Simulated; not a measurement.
## HfN/SiC/TaN: the effect of an inserted layer

What does a monolayer at the interface do to tunnelling in HfN/SiC/TaN? The lower electrode is HfN rock salt(111), the upper one TaN rock salt(111); the barrier is SiC zinc blende(111) (whole bilayers). In the first transport cell, after relaxation, the nearest pair of electrode and barrier is N–C at 3.35 Å, at a slant, too long for a bond, at the lower face and Ta–Si at 2.97 Å, at a slant, at the upper one. A gap without bonds adds to the barrier. Added layers are forced onto the same net, whatever their own spacing. All share a net of side 3.15 Å, which strains the lower electrode by -1.7 %, the upper one by +0.8 % and the barrier by +1.7 %, against typed lattice constants near PBE's. The first steps treat the bulk electrodes alone.

Program: an electronic-structure code. Level of theory: PBE DFT, plane waves, PAW files, in the first sound run; inputs show where later runs differ. Results are calculated unless marked as measured.

### Step 1. The structure

The structure is trigonal, space group R-3m (No. 166). Conventional cell: a = 3.150 Å, b = 3.150 Å, c = 7.937 Å, α = 90.00°, β = 90.00°, γ = 120.00°. Hf has 6 N at 2.25 Å nearest. Nearest to N lie 6 Hf at 2.25 Å. Farther neighbours and most contacts between anions are not listed.

### Step 2. Layer spacing of the electrode, electrode HfN rock salt(111)

The electrode is held to the junction's net and relaxed along the normal; its spacing is used for the ideal lead layers.

Input file input.yaml:

```yaml
crystal:
  lattice:
    - [3.15, 0.0, 0.0]
    - [-1.575, 2.7279800219, 0.0]
    - [0.0, 0.0, 7.9373983863]
  atoms:
    - { symbol: Hf, position: [0.0, 0.0, 0.0] }
    - { symbol: "N", position: [0.3333333333, 0.6666666667, 0.1666666667] }
    - { symbol: Hf, position: [0.6666666667, 0.3333333333, 0.3333333333] }
    - { symbol: "N", position: [0.0, 0.0, 0.5] }
    - { symbol: Hf, position: [0.3333333333, 0.6666666667, 0.6666666667] }
    - { symbol: "N", position: [0.6666666667, 0.3333333333, 0.8333333333] }
kpoints:
  mp_grid: { grid: [12, 12, 4] }
scf:
  occupations: { method: fermi_dirac, width: 0.1 }
  max_iter: 150
hamiltonian:
  xc: pbe
relax:
  f_tol: 0.01
  max_steps: 40
  cell: { fix: [a, b, angles] }
```

The run is started by

```bash
> dft run input.yaml --threads 4 --pin off --max-ram 10240MiB --backend cpu --events-out ev --progress --plain --runs-dir out
```

Numbers of over 12 decimals in the logs are rounded to 6 here.

The program printed:

```text
Engine: dft, aarch64-unknown-linux-gnu
Pseudopotentials: kind: paw
Pseudopotential: Hf, paw, valence charge 26, recommended cutoff 420 eV (normal), Hf.paw
Pseudopotential: N, paw, valence charge 5, recommended cutoff 420 eV (normal), N.paw
Functional definition: PBE
  parameter kappa = 0.804
  parameter beta = 0.066725
  exchange = pbe_x(kappa = kappa, mu = beta*pi^2/3)
  correlation = pbe_c(beta = beta)
Crystal: 6 atoms, lattice volume = 68.207 Å³
Basis set: ecut = 420 eV, 1299 PW (Γ), exchange–correlation on 48×48×108 points (8 copies of the dense FFT grid, shifted against one another)
Bands: 56, of which v1, the nominal top of the filled ones, is band 47 counted from 1 (46 counted from 0)
Symmetry: 36 space group operations
Space group: R-3m (ITA 166), of the structure as read, at distance tolerance 4.1e-5 Å
k-points: 69 of 576
Non-local potential: Hf, projectors of the file, l = 0: 3, l = 1: 2, l = 2: 2, l = 3: 3
Non-local potential: N, projectors of the file, l = 0: 2, l = 1: 2, l = 2: 1
PAW form: soft (Blöchl's): semilocal exchange-correlation on the pseudo side does not see the compensation charge
PAW one-centre angular grid: Hf, 590 points (default); XC on 64 Gauss nodes
PAW one-centre angular grid: N, 110 points (default); XC on 64 Gauss nodes
Initial density: superposition of atomic densities (neutral atoms: chi_scale 0, normalization atom), corrected by the library's trained network
Initial wavefunctions: pseudopotential atomic-orbital guess
Functional: x = pbe(κ = 0.804, μ = 0.219515), c = pbe(β = 0.066725)
SCF iter   1: F=—  HF=-48326.008783 eV  |F-HF|=—  |Δ(HF+E_count)|=         —  Δρ=5.34e-3  dr2=2.30e-2  ethr=1.77e-3  ⟨swp⟩=5.0  Hψ=11653  notcnv=0  defer=2
preconditioner: auto → Kerker (q_TF=auto, 2.873 Å⁻¹)  [metal: Δε(μ)=0.013 eV  Ē_g=18.168 eV  σ=0.100 eV  W_gap=0.03  n_scr=36 (ndim 8)  ℏωp=41.9 eV  f_vac=0.000  D(μ)=1.71/eV (n_scr^D=4)]
SCF iter   2: F=—  HF=-48326.003243 eV  |F-HF|=—  |Δ(HF+E_count)|=   5.54e-3  Δρ=1.44e-3  dr2=1.19e-3  ethr=2.48e-5  ⟨swp⟩=2.0  Hψ=6741  notcnv=0  defer=6
SCF iter   3: F=—  HF=-48326.002814 eV  |F-HF|=—  |Δ(HF+E_count)|=   4.29e-4  Δρ=7.66e-4  dr2=2.50e-4  ethr=1.28e-6  ⟨swp⟩=2.0  Hψ=5984  notcnv=0  defer=6
SCF iter   4: F=—  HF=-48326.002763 eV  |F-HF|=—  |Δ(HF+E_count)|=   5.13e-5  Δρ=3.45e-4  dr2=3.31e-5  ethr=2.69e-7  ⟨swp⟩=2.0  Hψ=6968  notcnv=0  defer=6
SCF iter   5: F=—  HF=-48326.002737 eV  |F-HF|=—  |Δ(HF+E_count)|=   2.52e-5  Δρ=6.70e-5  dr2=1.16e-6  ethr=3.56e-8  ⟨swp⟩=2.2  Hψ=6360  notcnv=0  defer=6
SCF iter   6: F=—  HF=-48326.002737 eV  |F-HF|=—  |Δ(HF+E_count)|=   2.86e-7  Δρ=1.19e-5  dr2=5.96e-8  ethr=1.08e-10  ⟨swp⟩=6.0  Hψ=17509  notcnv=0
SCF iter   7: F=-48326.002737 eV  HF=-48326.002737 eV  |F-HF|=2.59e-9  |Δ(HF+E_count)|=   6.01e-9  Δρ=2.65e-6  dr2=2.92e-9  ethr=6.40e-11  ⟨swp⟩=4.5  Hψ=14180  notcnv=0
SCF 1 converged in 7 iterations: F = -48326.002737 eV  dr2 = 2.92e-9
  greatest PAW one-centre occupation: 0.998 electrons in one spin orbital (limit 2), on the Hf atom at site 4 (counted from 0), in its partial waves of l = 0
relax step   1: F+E_penalty+E_count = -48326.00273715 eV  Δ(F+E_penalty+E_count) = +0.000e0 eV  max|allowed force component| = 1.268e-27 eV/Å  Δτ_max = 0.0000 Å  P = +9.609 GPa  Ω = 68.207 Å³  fix = [a, b, alpha, beta, gamma]  reactions: a +11.930, b +11.930 GPa  (7 SCF iters, dr2 threshold 1.00e-7 eV, accepted)
Crystal: 6 atoms, lattice volume = 69.477 Å³
Basis set: ecut = 420 eV, 1359 PW (Γ), exchange–correlation on 48×48×108 points (8 copies of the dense FFT grid, shifted against one another)
Initial density: handed on by an earlier stage of this run
Initial wavefunctions: those handed on with the density
iter 1 solved again at ethr=7.26e-6 eV; its pass at ethr=3.10e-3 eV (dr2=6.75e-3 eV) is discarded
SCF iter   1: F=—  HF=-48326.006354 eV  |F-HF|=—  |Δ(HF+E_count)|=         —  Δρ=3.17e-3  dr2=6.66e-3  ethr=7.26e-6  ⟨swp⟩=1.2  Hψ=17563  notcnv=0
preconditioner: auto → Kerker (q_TF=auto, 2.864 Å⁻¹)  [metal: Δε(μ)=0.011 eV  Ē_g=18.127 eV  σ=0.100 eV  W_gap=0.03  n_scr=36 (ndim 8)  ℏωp=41.6 eV  f_vac=0.000  D(μ)=1.69/eV (n_scr^D=4)]
SCF iter   2: F=—  HF=-48326.004898 eV  |F-HF|=—  |Δ(HF+E_count)|=   1.46e-3  Δρ=1.17e-3  dr2=8.93e-4  ethr=7.16e-6  ⟨swp⟩=2.0  Hψ=6164  notcnv=0
SCF iter   3: F=—  HF=-48326.004732 eV  |F-HF|=—  |Δ(HF+E_count)|=   1.66e-4  Δρ=5.70e-4  dr2=2.43e-4  ethr=9.60e-7  ⟨swp⟩=2.2  Hψ=6179  notcnv=0
SCF iter   4: F=—  HF=-48326.004629 eV  |F-HF|=—  |Δ(HF+E_count)|=   1.03e-4  Δρ=2.70e-4  dr2=4.72e-5  ethr=2.61e-7  ⟨swp⟩=2.0  Hψ=7075  notcnv=0
SCF iter   5: F=—  HF=-48326.004573 eV  |F-HF|=—  |Δ(HF+E_count)|=   5.55e-5  Δρ=9.33e-5  dr2=3.12e-6  ethr=5.08e-8  ⟨swp⟩=2.0  Hψ=7081  notcnv=0
SCF iter   6: F=—  HF=-48326.004576 eV  |F-HF|=—  |Δ(HF+E_count)|=   2.10e-6  Δρ=2.46e-5  dr2=3.56e-7  ethr=6.45e-10  ⟨swp⟩=5.0  Hψ=15418  notcnv=0
SCF iter   7: F=-48326.004575 eV  HF=-48326.004575 eV  |F-HF|=2.03e-8  |Δ(HF+E_count)|=   1.55e-7  Δρ=6.84e-6  dr2=2.45e-8  ethr=3.83e-10  ⟨swp⟩=4.6  Hψ=14079  notcnv=0
SCF 2 converged in 7 iterations: F = -48326.004575 eV  dr2 = 2.45e-8
relax step   2: F+E_penalty+E_count = -48326.00457536 eV  Δ(F+E_penalty+E_count) = -1.838e-3 eV  max|allowed force component| = 3.010e-27 eV/Å  Δτ_max = 0.0000 Å  P = +4.218 GPa  Ω = 69.477 Å³  energy of the carried Pulay correction = -3.999e-3 eV  fix = [a, b, alpha, beta, gamma]  reactions: a +8.020, b +8.020 GPa  (7 SCF iters, dr2 threshold 6.00e-7 eV, accepted)
Crystal: 6 atoms, lattice volume = 68.962 Å³
Basis set: ecut = 420 eV, 1335 PW (Γ), exchange–correlation on 48×48×108 points (8 copies of the dense FFT grid, shifted against one another)
iter 1 solved again at ethr=1.14e-6 eV; its pass at ethr=3.10e-3 eV (dr2=1.06e-3 eV) is discarded
SCF iter   1: F=—  HF=-48326.012080 eV  |F-HF|=—  |Δ(HF+E_count)|=         —  Δρ=1.26e-3  dr2=1.03e-3  ethr=1.14e-6  ⟨swp⟩=2.1  Hψ=16893  notcnv=0
preconditioner: auto → Kerker (q_TF=auto, 2.868 Å⁻¹)  [metal: Δε(μ)=0.040 eV  Ē_g=18.143 eV  σ=0.100 eV  W_gap=0.10  n_scr=36 (ndim 8)  ℏωp=41.7 eV  f_vac=0.000  D(μ)=1.70/eV (n_scr^D=4)]
SCF iter   2: F=—  HF=-48326.011858 eV  |F-HF|=—  |Δ(HF+E_count)|=   2.21e-4  Δρ=4.76e-4  dr2=1.43e-4  ethr=1.11e-6  ⟨swp⟩=2.0  Hψ=6165  notcnv=0
SCF iter   3: F=—  HF=-48326.011793 eV  |F-HF|=—  |Δ(HF+E_count)|=   6.53e-5  Δρ=2.26e-4  dr2=3.78e-5  ethr=1.54e-7  ⟨swp⟩=2.8  Hψ=7176  notcnv=0
SCF iter   4: F=—  HF=-48326.011788 eV  |F-HF|=—  |Δ(HF+E_count)|=   4.60e-6  Δρ=9.90e-5  dr2=6.17e-6  ethr=4.06e-8  ⟨swp⟩=2.0  Hψ=7075  notcnv=0
SCF iter   5: F=-48326.011780 eV  HF=-48326.011780 eV  |F-HF|=1.40e-7  |Δ(HF+E_count)|=   8.31e-6  Δρ=3.71e-5  dr2=5.02e-7  ethr=6.45e-10  ⟨swp⟩=3.8  Hψ=18365  notcnv=0
SCF 3 converged in 5 iterations: F = -48326.011780 eV  dr2 = 5.02e-7
relax step   3: F+E_penalty+E_count = -48326.01178007 eV  Δ(F+E_penalty+E_count) = -7.205e-3 eV  max|allowed force component| = 1.605e-26 eV/Å  Δτ_max = 0.0000 Å  P = +6.338 GPa  Ω = 68.962 Å³  energy of the carried Pulay correction = -2.386e-3 eV  fix = [a, b, alpha, beta, gamma]  reactions: a +9.546, b +9.546 GPa  (5 SCF iters, dr2 threshold 6.00e-7 eV, accepted)
[...]
relax step   4: F+E_penalty+E_count = -48326.01182146 eV  Δ(F+E_penalty+E_count) = -4.139e-5 eV  max|allowed force component| = 1.258e-28 eV/Å  Δτ_max = 0.0000 Å  P = +6.390 GPa  Ω = 68.950 Å³  energy of the carried Pulay correction = -2.348e-3 eV  fix = [a, b, alpha, beta, gamma]  reactions: a +9.583, b +9.583 GPa  (5 SCF iters, dr2 threshold 1.54e-8 eV, accepted)
[...]
relax step   5: F+E_penalty+E_count = -48326.01429962 eV  Δ(F+E_penalty+E_count) = -2.478e-3 eV  max|allowed force component| = 8.041e-29 eV/Å  Δτ_max = 0.0000 Å  P = +6.434 GPa  Ω = 68.950 Å³  fix = [a, b, alpha, beta, gamma]  reactions: a +9.606, b +9.606 GPa  stress off target by 9.10e-2 GPa on what of the cell is left free  SCF on the basis re-selected at this cell (its energy is not comparable with the rows above)  (6 SCF iters)
[...]
relax step   6: F+E_penalty+E_count = -48326.01426164 eV  Δ(F+E_penalty+E_count) = +3.799e-5 eV  max|allowed force component| = 1.303e-27 eV/Å  Δτ_max = 0.0000 Å  P = +6.377 GPa  Ω = 68.963 Å³  energy of the carried Pulay correction = -4.196e-5 eV  fix = [a, b, alpha, beta, gamma]  reactions: a +9.565, b +9.565 GPa  (4 SCF iters, dr2 threshold 2.07e-8 eV, accepted)
iter 1 solved again at ethr=1.36e-8 eV; its pass at ethr=3.10e-3 eV (dr2=1.26e-5 eV) is discarded
SCF iter   1: F=—  HF=-48326.014307 eV  |F-HF|=—  |Δ(HF+E_count)|=         —  Δρ=2.80e-6  dr2=4.46e-9  ethr=1.36e-8  ⟨swp⟩=4.1  Hψ=24764  notcnv=0
SCF iter   2: F=—  HF=-48326.014272 eV  |F-HF|=—  |Δ(HF+E_count)|=   3.56e-5  Δρ=1.18e-6  dr2=1.04e-9  ethr=4.79e-12  ⟨swp⟩=3.8  Hψ=10534  notcnv=0
SCF iter   3: F=—  HF=-48326.014272 eV  |F-HF|=—  |Δ(HF+E_count)|=  3.78e-10  Δρ=8.30e-7  dr2=5.85e-10  ethr=1.12e-12  ⟨swp⟩=2.1  Hψ=5894  notcnv=0
SCF iter   4: F=—  HF=-48326.014272 eV  |F-HF|=—  |Δ(HF+E_count)|=  7.28e-11  Δρ=3.14e-7  dr2=6.62e-11  ethr=1.00e-12  ⟨swp⟩=2.0  Hψ=7047  notcnv=0
SCF iter   5: F=-48326.014272 eV  HF=-48326.014272 eV  |F-HF|=2.91e-11  |Δ(HF+E_count)|=    0.00e0  Δρ=1.65e-7  dr2=6.63e-12  ethr=1.00e-12  ⟨swp⟩=5.2  Hψ=14735  notcnv=0
SCF 7 converged in 5 iterations: F = -48326.014272 eV  dr2 = 6.63e-12
relax step   7: F+E_penalty+E_count = -48326.01427184 eV  Δ(F+E_penalty+E_count) = -1.020e-5 eV  max|allowed force component| = 1.646e-28 eV/Å  Δτ_max = 0.0000 Å  P = +6.378 GPa  Ω = 68.963 Å³  fix = [a, b, alpha, beta, gamma]  reactions: a +9.565, b +9.565 GPa  stress off target by 4.29e-3 GPa on what of the cell is left free  SCF on the basis re-selected at this cell (its energy is not comparable with the rows above)  (5 SCF iters)
basis re-selected at this cell: Δ(F+E_penalty+E_count) = -1.020e-5 eV, ΔP = +0.001 GPa vs the last step (what re-selecting the basis moved, of the pressure what is left beyond the Pulay correction that the steps carried, after the strain that the cell walked since its last selection, with what the two solves' SCF thresholds leave and, on support functions, any second-order correction that the steps lacked; it is no m [...]
SCF converged after 5 iterations
Free energy (F): -48326.014272 eV
Harris-Foulkes:  -48326.014272 eV  (|F-HF|=2.91e-11)
Internal energy: -48325.958053 eV  (E = F + TS)
E sigma→0 (E₀):  -48325.986162 eV
Entropy (-TS):   -0.056219 eV (-9.370 meV/atom)
Fermi energy:    23.933525 eV
--- Per-component energies (eV) ---
  E_band       = 553.683436
  E_kinetic    = 1672.712433
  E_local      = -14135.604760  (includes V_loc(G=0)·N_el)
  E_nonlocal   = -3595.047408
  E_hartree    = 6717.401069
  E_xc         = -1085.784191
  E_vxc        = -1035.675292  (∫ρ·V_xc dr)
  E_paw        = -21164.658454  (= ΣΔE_a)
  E_vpaw       = 4212.496223  (= ΣTr[D̂ρ^β])
  E_aug_tail   = 0.000289  (compensation charges beyond the density's cutoff)
  E_ewald      = -16734.977030
  E_smearing   = -0.056219  (= −TS)
  E_closure    = 0.000000  (closes the sum)
  Σ components = -48326.014272   (vs F -48326.014272, Δ=0.00e0)
--- Forces (eV/Å), atoms counted from 1 ---
  atom   1  Hf    -0.00000000    -0.00000000     0.00000000
  atom   2  N      0.00000000     0.00000000     0.00000000
  atom   3  Hf     0.00000000     0.00000000     0.00000000
  atom   4  N     -0.00000000     0.00000000     0.00000000
  atom   5  Hf     0.00000000     0.00000000     0.00000000
  atom   6  N      0.00000000    -0.00000000     0.00000000
  max |Σ_I F_I| component: 2.58e-28 eV/Å
--- Stress (GPa, compression-positive) ---
        9.565006       0.000000      -0.000000
       -0.000000       9.565006       0.000000
        0.000000       0.000000       0.004286
  P = ⅓ Tr σ = 6.3781 GPa (63.781 kbar)
--- Relaxed structure (5 steps of the walk, 5 accepted, 2 SCFs on fresh bases) ---
  F+E_penalty+E_count = -48326.01427184 eV   max|allowed force component| = 1.646e-28 eV/Å   (the final SCF, on the basis selected at the relaxed cell)
  cell:  # Å, volume = 68.9633 Å³
    - [3.150000, 0, 0]
    - [-1.575000, 2.727980, 0]
    - [0, 0, 8.025388]
  atoms:
    - { symbol: Hf, position: [0, 0, 0] }
    - { symbol: N, position: [0.333333, 0.666667, 0.166667] }
    - { symbol: Hf, position: [0.666667, 0.333333, 0.333333] }
    - { symbol: N, position: [0, 0, 0.5] }
    - { symbol: Hf, position: [0.333333, 0.666667, 0.666667] }
    - { symbol: N, position: [0.666667, 0.333333, 0.833333] }
```

Elapsed: 24 s, on 4 threads of Arm Neoverse V1, shared host; peak memory 0.55 GiB.

This run has no spin polarisation although its electron count is odd.

Relaxation path:

| step | energy less that of the first step (eV) | largest force component (eV/Å) | pressure (GPa) | volume (Å³) |
| --- | --- | --- | --- | --- |
| 1 | 0.0000 | 0.0000 | 9.61 | 68.21 |
| 2 | -0.0018 | 0.0000 | 4.22 | 69.48 |
| 3 | -0.0090 | 0.0000 | 6.34 | 68.96 |
| 4 | -0.0091 | 0.0000 | 6.39 | 68.95 |
| 5* | -0.0116 | 0.0000 | 6.43 | 68.95 |
| 6 | -0.0115 | 0.0000 | 6.38 | 68.96 |
| 7* | -0.0115 | 0.0000 | 6.38 | 68.96 |

Relaxation steps marked * repeat the geometry before them on a plane-wave basis chosen anew for their cell, so energy and pressure can jump there.

The run keeps the 36 symmetry operations that it works with, so distortions that break them were not tested.

```
conventional cell, symmetrised  before  after  change
                         a (Å)   3.150  3.150  -0.0 %
                         b (Å)   3.150  3.150  -0.0 %
                         c (Å)   7.937  8.025  +1.1 %
              volume (Å³/atom)   11.37  11.49  +1.1 %
```

The relaxed structure:

```cif
data_structure
_symmetry_space_group_name_H-M 'P 1'
_symmetry_Int_Tables_number 1
_cell_length_a 3.1500
_cell_length_b 3.1500
_cell_length_c 8.0254
_cell_angle_alpha 90.000
_cell_angle_beta 90.000
_cell_angle_gamma 120.000
_cell_volume 68.96
loop_
_atom_site_label
_atom_site_type_symbol
_atom_site_fract_x
_atom_site_fract_y
_atom_site_fract_z
_atom_site_occupancy
Hf1 Hf 0.00000 0.00000 0.00000 1
N2 N 0.33333 0.66667 0.16667 1
Hf3 Hf 0.66667 0.33333 0.33333 1
N4 N 0.00000 0.00000 0.50000 1
Hf5 Hf 0.33333 0.66667 0.66667 1
N6 N 0.66667 0.33333 0.83333 1
```

Numbers from this step:

```
free energy  : -48326.0143 eV
Fermi energy : 23.93 eV
pressure     : 6.378 GPa
```

(Continued in part 2 of 7.)

[Logs are printed without paths, hosts, clocks, repeated set-up lines and the standing remarks that a program may print on its own settings, such as how far it seeks lower states.]

[Hosts, paths, dates, database ids (printed as entryN), source tags and the programs' standing remarks are cut or masked in the printed files.]
